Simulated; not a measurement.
# Dielectric response of CaF2 (111) films, part 4 of 6

Aim: the electronic and static ε of fluorite CaF2 (111) from films of several thicknesses in a field.

Plane-wave DFT, PBEsol, built-in PAW.

So far. Step 20 (Relaxing in the field, 12 atoms, units 4, field 0.05 …): The dipole is 0.0410 e·Å, and the gap on the mesh 6.732 eV. Step 21 (Field on, atoms free, 12 atoms, units 4, field -0.05 …): The dipole is -0.0410 e·Å, and the gap on the mesh 6.732 eV.

## 22. Response with the atoms relaxed, 12 atoms, units 4

This step: plane-wave DFT, PBEsol, built-in PAW; response to a field along the normal, atoms relaxed.

Local field over the applied field, running mean. From the potentials at -0.05 and 0.05 V/Å; running mean over 3.152 Å, taken twice. Local field over applied field against z:

| z (Å) | local field over applied field |
| --- | --- |
| 4.5 | 0.998 |
| 5.0 | 0.993 |
| 5.5 | 0.967 |
| 6.0 | 0.935 |
| 6.5 | 0.922 |
| 7.0 | 0.839 |
| 7.5 | 0.698 |
| 8.0 | 0.561 |
| 8.5 | 0.441 |
| 9.0 | 0.355 |
| 9.5 | 0.217 |
| 10.0 | 0.112 |
| 10.5 | 0.104 |
| 11.0 | 0.112 |
| 11.5 | 0.113 |
| 12.0 | 0.101 |
| 12.5 | 0.105 |
| 13.0 | 0.126 |
| 13.5 | 0.132 |
| 14.0 | 0.131 |
| 14.5 | 0.129 |
| 15.0 | 0.131 |
| 15.5 | 0.132 |
| 16.0 | 0.127 |
| 16.5 | 0.106 |
| 17.0 | 0.100 |
| 17.5 | 0.113 |
| 18.0 | 0.112 |
| 18.5 | 0.105 |
| 19.0 | 0.109 |
| 19.5 | 0.207 |
| 20.0 | 0.347 |
| 20.5 | 0.435 |
| 21.0 | 0.552 |
| 21.5 | 0.688 |
| 22.0 | 0.831 |
| 22.5 | 0.921 |
| 23.0 | 0.934 |
| 23.5 | 0.964 |
| 24.0 | 0.993 |
| 24.5 | 0.998 |

The induced dipole is that of a conductor 11.50 Å thick.

## 23. Relaxation, 15 atoms, units 5

This step: plane-wave DFT, PBEsol, built-in PAW.

System of this step: CaF2 (111), 5 units. The cell holds 15 atoms: 10 F and 5 Ca. Its edges and angles: a = 3.861 Å, b = 3.861 Å, c = 32.185 Å, α = 90.0°, β = 90.0°, γ = 120.0°. It derives from CaF2 (fluorite CaF2). Vacuum lies along c.

The next thickness, treated alike, so that differences show the interior and the faces cancel.

input.yaml reads:

```yaml
crystal:
  lattice:
    - [3.86080303, 0.0, 0.0]
    - [-1.93040151, 3.3435535, 0.0]
    - [0.0, 0.0, 32.185496114]
  atoms:
    - { symbol: F, position: [0.66666667, 0.33333333, 0.2796290593] }
    - { symbol: Ca, position: [0.33333333, 0.66666667, 0.3041147193] }
    - { symbol: F, position: [0.0, 0.0, 0.3286003794] }
    - { symbol: F, position: [0.33333333, 0.66666667, 0.3775716996] }
    - { symbol: Ca, position: [0.0, 0.0, 0.4020573597] }
    - { symbol: F, position: [0.66666667, 0.33333333, 0.4265430198] }
    - { symbol: F, position: [0.0, 0.0, 0.4755143399] }
    - { symbol: Ca, position: [0.66666667, 0.33333333, 0.5] }
    - { symbol: F, position: [0.33333333, 0.66666667, 0.5244856601] }
    - { symbol: F, position: [0.66666667, 0.33333333, 0.5734569802] }
    - { symbol: Ca, position: [0.33333333, 0.66666667, 0.5979426403] }
    - { symbol: F, position: [0.0, 0.0, 0.6224283004] }
    - { symbol: F, position: [0.33333333, 0.66666667, 0.6713996206] }
    - { symbol: Ca, position: [0.0, 0.0, 0.6958852807] }
    - { symbol: F, position: [0.66666667, 0.33333333, 0.7203709407] }
kpoints:
  mp_grid: { grid: [12, 12, 1] }
hamiltonian:
  xc: pbesol
scf:
  occupations: { method: fixed }
  convergence: { dr2_threshold: 1.0e-09 }
efield:
  axis: 3
  dipole_correction: true
  ramp_position: 0.97
  ramp_width: 0.06
relax:
  f_tol: 0.003
  max_steps: 100
output:
  write_potential: true
  write_density: true
  volumetric_format: npy
```

Run with:

```console
> dft run input.yaml --threads 4 --pin off --max-ram 16384MiB --backend cpu --events-out ev --progress --plain --runs-dir out
```

Numbers of over 12 decimals in the logs are rounded to 6 here.

The program printed:

```text
[...]
Crystal: 15 atoms, lattice volume = 415.476 Å³
Basis set: ecut = 420 eV, 8195 PW (Γ), exchange–correlation on 54×54×432 points (8 copies of the dense FFT grid, shifted against one another)
Bands: 75, of which v1, the nominal top of the filled ones, is band 60 counted from 1 (59 counted from 0)
Symmetry: 6 space group operations
[...]
- { symbol: F, position: [0.333333, 0.666667, 0.523939] }
    - { symbol: F, position: [0.666667, 0.333333, 0.572631] }
    - { symbol: Ca, position: [0.333333, 0.666667, 0.596584] }
    - { symbol: F, position: [-9.028166921166027e-19, 0, 0.620739] }
    - { symbol: F, position: [0.333333, 0.666667, 0.668611] }
    - { symbol: Ca, position: [-1.7169784625063678e-18, 0, 0.692672] }
    - { symbol: F, position: [0.666667, 0.333333, 0.716957] }
[key lines of the parts left out:]
SCF converged after 6 iterations
Free energy (F): -17003.721249 eV
Fermi energy:    -2.488049 eV
Dipole field:    D = -0.000000 V/Å  (p = -0.000000 e·Å, saw-weighted, corrected)
Work function:   Φ+ = 8.0333 eV   Φ− = 8.0332 eV
```

It took 71 s on 4 threads of Arm Neoverse V1, shared host; peak memory 1.1 GiB.

The steps of the relaxation:

| step | energy less that of the first step (eV) | largest force component (eV/Å) |
| --- | --- | --- |
| 1 | 0.0000 | 0.1615 |
| 2 | -0.0158 | 0.0783 |
| 3 | -0.0194 | 0.0181 |
| 4 | -0.0195 | 0.0110 |
| 5 | -0.0195 | 0.0001 |

The run keeps the 6 symmetry operations that it works with, so distortions that break them were not tested.

The atoms that moved most (Å):

| atom | dx | dy | dz | length |
| --- | --- | --- | --- | --- |
| F1 | 0.000 | 0.000 | 0.110 | 0.110 |
| F15 | 0.000 | 0.000 | -0.110 | 0.110 |
| Ca14 | 0.000 | 0.000 | -0.103 | 0.103 |
| Ca2 | 0.000 | 0.000 | 0.103 | 0.103 |
| F3 | 0.000 | 0.000 | 0.090 | 0.090 |
| F13 | 0.000 | 0.000 | -0.090 | 0.090 |
| F4 | 0.000 | 0.000 | 0.054 | 0.054 |
| F12 | 0.000 | 0.000 | -0.054 | 0.054 |

The relaxation took 5 steps and lowered the energy by 0.020 eV; the largest force on the free atoms ends at 1.5e-4 eV/Å.

The gap is 6.80 eV, with the valence edge 8.03 eV and the conduction edge 1.23 eV under the upper vacuum level.

## 24. The relaxed film, single point, 15 atoms, units 5

The next thickness, treated alike, so that differences show the interior and the faces cancel.

input.yaml reads:

```yaml
crystal:
  lattice:
    - [3.8608030283, -2.9e-09, 0.0]
    - [-1.9304015116, 3.3435535029, 0.0]
    - [0.0, 0.0, 32.185496114]
  atoms:
    - { symbol: F, position: [0.6666666667, 0.3333333333, 0.2830427515] }
    - { symbol: Ca, position: [0.3333333333, 0.6666666667, 0.3073278811] }
    - { symbol: F, position: [0.0, 0.0, 0.3313886848] }
    - { symbol: F, position: [0.3333333333, 0.6666666667, 0.3792612365] }
    - { symbol: Ca, position: [0.0, 0.0, 0.4034159692] }
    - { symbol: F, position: [0.6666666667, 0.3333333333, 0.4273693811] }
    - { symbol: F, position: [0.0, 0.0, 0.4760607159] }
    - { symbol: Ca, position: [0.6666666667, 0.3333333333, 0.4999999991] }
    - { symbol: F, position: [0.3333333333, 0.6666666667, 0.5239392839] }
    - { symbol: F, position: [0.6666666667, 0.3333333333, 0.5726306196] }
    - { symbol: Ca, position: [0.3333333333, 0.6666666667, 0.5965840292] }
    - { symbol: F, position: [0.0, 0.0, 0.6207387645] }
    - { symbol: F, position: [0.3333333333, 0.6666666667, 0.6686113166] }
    - { symbol: Ca, position: [0.0, 0.0, 0.6926721183] }
    - { symbol: F, position: [0.6666666667, 0.3333333333, 0.716957249] }
kpoints:
  mp_grid: { grid: [12, 12, 1] }
hamiltonian:
  xc: pbesol
scf:
  occupations: { method: fixed }
  convergence: { dr2_threshold: 1.0e-09 }
efield:
  axis: 3
  dipole_correction: true
  ramp_position: 0.97
  ramp_width: 0.06
output:
  eigenvalues: true
  write_potential: true
  write_density: true
  volumetric_format: npy
```

The program printed:

```text
[...]
Crystal: 15 atoms, lattice volume = 415.476 Å³
Basis set: ecut = 420 eV, 8195 PW (Γ)
Bands: 75, of which v1, the nominal top of the filled ones, is band 60 counted from 1 (59 counted from 0)
Symmetry: 6 space group operations
k-points: 19 of 144 (time reversal used)
[...]
k-point 1: bands = [... 56 lower, -2.7121, -2.7120, -2.7046, -2.7010, 4.4390, 4.4848, 5.1463, 5.7080, ... 11 higher]
  k-point 2: bands = [... 56 lower, -2.7380, -2.7274, -2.6908, -2.6828, 4.7664, 4.7921, 5.5123, 5.9609, ... 11 higher]
  k-point 18: bands = [... 56 lower, -2.7147, -2.7147, -2.5430, -2.5369, 5.8697, 5.8697, 5.9074, 5.9312, ... 11 higher]
[key lines of the parts left out:]
SCF converged after 9 iterations
Free energy (F): -17003.722381 eV
Fermi energy:    -2.487947 eV
Dipole field:    D = -0.000001 V/Å  (p = -0.000001 e·Å, saw-weighted, corrected)
Work function:   Φ+ = 8.0334 eV   Φ− = 8.0333 eV
```

Run time: 25 s. Hardware: 4 threads; peak memory 1.2 GiB; 99 s of CPU time.

The gap is 6.80 eV, with the valence edge 8.03 eV and the conduction edge 1.23 eV under the upper vacuum level.

## 25. Atoms held, 15 atoms, units 5, field 0.05 V/Å

input.yaml: that of step 24 with these lines changed.

```diff
@@ -27,3 +27,3 @@
   occupations: { method: fixed }
-  convergence: { dr2_threshold: 1.0e-09 }
+  convergence: { dr2_threshold: 1.0e-10 }
 efield:
@@ -33,4 +33,4 @@
   ramp_width: 0.06
+  amplitude: 0.05
 output:
-  eigenvalues: true
   write_potential: true
```

The program printed:

```text
[...]
Crystal: 15 atoms, lattice volume = 415.476 Å³
Basis set: ecut = 420 eV, 8195 PW (Γ)
Bands: 75, of which v1, the nominal top of the filled ones, is band 60 counted from 1 (59 counted from 0)
Symmetry: 6 space group operations
k-points: 19 of 144 (time reversal used)
[...]
k-point 0: bands = [... 56 lower, -2.8279, -2.6715, -2.5675, -2.5675, 4.1586, 4.5172, 5.0026, 5.4203, ... 11 higher]
  k-point 1: bands = [... 56 lower, -2.8337, -2.6515, -2.5764, -2.5736, 4.2722, 4.6392, 5.1320, 5.5197, ... 11 higher]
  k-point 2: bands = [... 56 lower, -2.8174, -2.6324, -2.6035, -2.5480, 4.5822, 4.9670, 5.4936, 5.8059, ... 11 higher]
  k-point 18: bands = [... 56 lower, -2.6747, -2.6524, -2.5857, -2.4018, 5.8179, 5.8326, 5.9044, 6.0192, ... 11 higher]
[key lines of the parts left out:]
SCF converged after 13 iterations
Free energy (F): -17003.723185 eV
Fermi energy:    -2.360008 eV
Dipole field:    D = 0.014011 V/Å  (p = 0.032170 e·Å, saw-weighted, corrected)
```

Wall time 29 s (4 threads); peak memory 1.2 GiB.

The dipole is 0.0322 e·Å, and the gap on the mesh 6.519 eV.

## 26. Atoms held, 15 atoms, units 5, field -0.05 V/Å

input.yaml: that of step 25 with these lines changed.

```diff
@@ -33,3 +33,3 @@
   ramp_width: 0.06
-  amplitude: 0.05
+  amplitude: -0.05
 output:
```

The program printed:

```text
[...]
Crystal: 15 atoms, lattice volume = 415.476 Å³
Basis set: ecut = 420 eV, 8195 PW (Γ)
Bands: 75, of which v1, the nominal top of the filled ones, is band 60 counted from 1 (59 counted from 0)
Symmetry: 6 space group operations
k-points: 19 of 144 (time reversal used)
[...]
k-point 0: bands = [... 56 lower, -2.8279, -2.6715, -2.5675, -2.5675, 4.1586, 4.5172, 5.0026, 5.4203, ... 11 higher]
  k-point 1: bands = [... 56 lower, -2.8337, -2.6515, -2.5764, -2.5736, 4.2722, 4.6392, 5.1320, 5.5197, ... 11 higher]
  k-point 2: bands = [... 56 lower, -2.8174, -2.6324, -2.6035, -2.5480, 4.5822, 4.9670, 5.4936, 5.8059, ... 11 higher]
  k-point 18: bands = [... 56 lower, -2.6747, -2.6524, -2.5857, -2.4018, 5.8179, 5.8326, 5.9044, 6.0192, ... 11 higher]
[key lines of the parts left out:]
SCF converged after 13 iterations
Free energy (F): -17003.723185 eV
Fermi energy:    -2.360009 eV
Dipole field:    D = -0.014011 V/Å  (p = -0.032171 e·Å, saw-weighted, corrected)
```

Run time: 29 s. Hardware: 4 threads; peak memory 1.2 GiB.

The dipole is -0.0322 e·Å, and the gap on the mesh 6.519 eV.

## 27. Response with the atoms held, 15 atoms, units 5

This step: plane-wave DFT, PBEsol, built-in PAW; response to a field along the normal, atoms held.

Local field over the applied field, running mean. From the potentials at -0.05 and 0.05 V/Å; running mean over 3.152 Å, taken twice. The local field over applied field by z:

z (Å), local field over applied field and a bar from the least value:
```
        5      0.996 ##############################
        6      0.969 ############################
        7      0.889 ########################
        8      0.750 #################
        9      0.594 #########
       10      0.482 ###
       11      0.433 
       12      0.426 
       13      0.428 
       14      0.430 
       15      0.431 
       16      0.431 
       17      0.431 
       18      0.430 
       19      0.429 
       20      0.426 
       21      0.430 
       22      0.469 ##
       23      0.569 #######
       24      0.720 ###############
       25      0.867 #######################
       26      0.959 ############################
       27      0.993 ##############################
       28      0.999 ##############################
```

The induced dipole is that of a conductor 9.02 Å thick.

## 28. Relaxing in the field, 15 atoms, units 5, field 0.05 V/Å

This step: plane-wave DFT, PBEsol, built-in PAW.

The same pair of relaxations in the field for this thickness.

input.yaml: that of step 26 with these lines changed.

```diff
@@ -33,3 +33,6 @@
   ramp_width: 0.06
-  amplitude: -0.05
+  amplitude: 0.05
+relax:
+  f_tol: 0.0006
+  max_steps: 70
 output:
```

The program printed:

```text
[...]
Crystal: 15 atoms, lattice volume = 415.476 Å³
Basis set: ecut = 420 eV, 8195 PW (Γ), exchange–correlation on 54×54×432 points (8 copies of the dense FFT grid, shifted against one another)
Bands: 75, of which v1, the nominal top of the filled ones, is band 60 counted from 1 (59 counted from 0)
Symmetry: 6 space group operations
k-points: 19 of 144 (time reversal used)
[...]
- { symbol: Ca, position: [0.666667, 0.333333, 0.500078] }
    - { symbol: F, position: [0.333333, 0.666667, 0.523915] }
    - { symbol: F, position: [0.666667, 0.333333, 0.572607] }
    - { symbol: Ca, position: [0.333333, 0.666667, 0.596663] }
    - { symbol: F, position: [0, 0, 0.620721] }
    - { symbol: F, position: [0.333333, 0.666667, 0.668589] }
    - { symbol: Ca, position: [1.191111209942209e-19, 0, 0.692749] }
    - { symbol: F, position: [0.666667, 0.333333, 0.716858] }
[key lines of the parts left out:]
SCF converged after 5 iterations
Free energy (F): -17003.722517 eV
Fermi energy:    -2.456670 eV
Dipole field:    D = 0.022084 V/Å  (p = 0.050706 e·Å, saw-weighted, corrected)
```

Elapsed: 62 s, on 4 threads; peak memory 1.1 GiB; 4.1 min of CPU time.

The relaxation took 4 steps and lowered the energy by 4.6e-4 eV; the largest force on the free atoms ends at 1.5e-4 eV/Å.

The dipole is 0.0507 e·Å, and the gap on the mesh 6.723 eV.

## 29. Field on, atoms free, 15 atoms, units 5, field -0.05 V/Å

The opposite sign, again from the field-free geometry; the difference of the two cancels what relaxes without a field.

input.yaml: that of step 28 with these lines changed.

```diff
@@ -33,3 +33,3 @@
   ramp_width: 0.06
-  amplitude: 0.05
+  amplitude: -0.05
 relax:
```

The program printed:

```text
[...]
Crystal: 15 atoms, lattice volume = 415.476 Å³
Basis set: ecut = 420 eV, 8195 PW (Γ), exchange–correlation on 54×54×432 points (8 copies of the dense FFT grid, shifted against one another)
Bands: 75, of which v1, the nominal top of the filled ones, is band 60 counted from 1 (59 counted from 0)
Symmetry: 6 space group operations
k-points: 19 of 144 (time reversal used)
[...]
- { symbol: Ca, position: [0.666667, 0.333333, 0.499922] }
    - { symbol: F, position: [0.333333, 0.666667, 0.523964] }
    - { symbol: F, position: [0.666667, 0.333333, 0.572656] }
    - { symbol: Ca, position: [0.333333, 0.666667, 0.596507] }
    - { symbol: F, position: [0, 0, 0.620759] }
    - { symbol: F, position: [0.333333, 0.666667, 0.668637] }
    - { symbol: Ca, position: [-1.1382617172052372e-19, 0, 0.692598] }
    - { symbol: F, position: [0.666667, 0.333333, 0.717060] }
[key lines of the parts left out:]
SCF converged after 5 iterations
Free energy (F): -17003.722517 eV
Fermi energy:    -2.456672 eV
Dipole field:    D = -0.022084 V/Å  (p = -0.050706 e·Å, saw-weighted, corrected)
```

Run time: 62 s. Hardware: 4 threads; peak memory 1.1 GiB; 4.1 min of CPU time.

The relaxation took 4 steps and lowered the energy by 4.6e-4 eV; the largest force on the free atoms ends at 1.5e-4 eV/Å.

The dipole is -0.0507 e·Å, and the gap on the mesh 6.723 eV.

## 30. Response with the atoms relaxed, 15 atoms, units 5

This step: plane-wave DFT, PBEsol, built-in PAW; response to a field along the normal, atoms relaxed.

Local field over the applied field, running mean. From the potentials at -0.05 and 0.05 V/Å; running mean over 3.152 Å, taken twice. Table of local field over applied field by z:

| z (Å) | local field over applied field |
| --- | --- |
| 4.5 | 0.998 |
| 5.0 | 0.994 |
| 5.5 | 0.968 |
| 6.0 | 0.934 |
| 6.5 | 0.921 |
| 7.0 | 0.843 |
| 7.5 | 0.703 |
| 8.0 | 0.566 |
| 8.5 | 0.445 |
| 9.0 | 0.360 |
| 9.5 | 0.226 |
| 10.0 | 0.115 |
| 10.5 | 0.105 |
| 11.0 | 0.113 |
| 11.5 | 0.113 |
| 12.0 | 0.102 |
| 12.5 | 0.104 |
| 13.0 | 0.126 |
| 13.5 | 0.130 |
| 14.0 | 0.130 |
| 14.5 | 0.128 |
| 15.0 | 0.128 |
| 15.5 | 0.128 |
| 16.0 | 0.126 |
| 16.5 | 0.128 |
| 17.0 | 0.129 |
| 17.5 | 0.128 |
| 18.0 | 0.129 |
| 18.5 | 0.130 |
| 19.0 | 0.129 |
| 19.5 | 0.113 |
| 20.0 | 0.0991 |
| 20.5 | 0.111 |
| 21.0 | 0.113 |
| 21.5 | 0.109 |
| 22.0 | 0.105 |
| 22.5 | 0.171 |
| 23.0 | 0.317 |
| 23.5 | 0.415 |
| 24.0 | 0.518 |
| 24.5 | 0.651 |
| 25.0 | 0.794 |
| 25.5 | 0.905 |
| 26.0 | 0.929 |
| 26.5 | 0.952 |
| 27.0 | 0.989 |
| 27.5 | 0.997 |
| 28.0 | 0.999 |

The induced dipole is that of a conductor 14.22 Å thick.

(Continued in part 5 of 6.)

[Logs are printed without paths, hosts, clocks, repeated set-up lines and the standing remarks that a program may print on its own settings, such as how far it seeks lower states.]

[Hosts, paths, dates, database ids (printed as entryN), source tags and the programs' standing remarks are cut or masked in the printed files.]

[Maps of the electrostatic potential energy from the program leave out the sawtooth potential of an applied field or a dipole correction, so their vacuum need not be flat; planar profiles and work functions include it.]
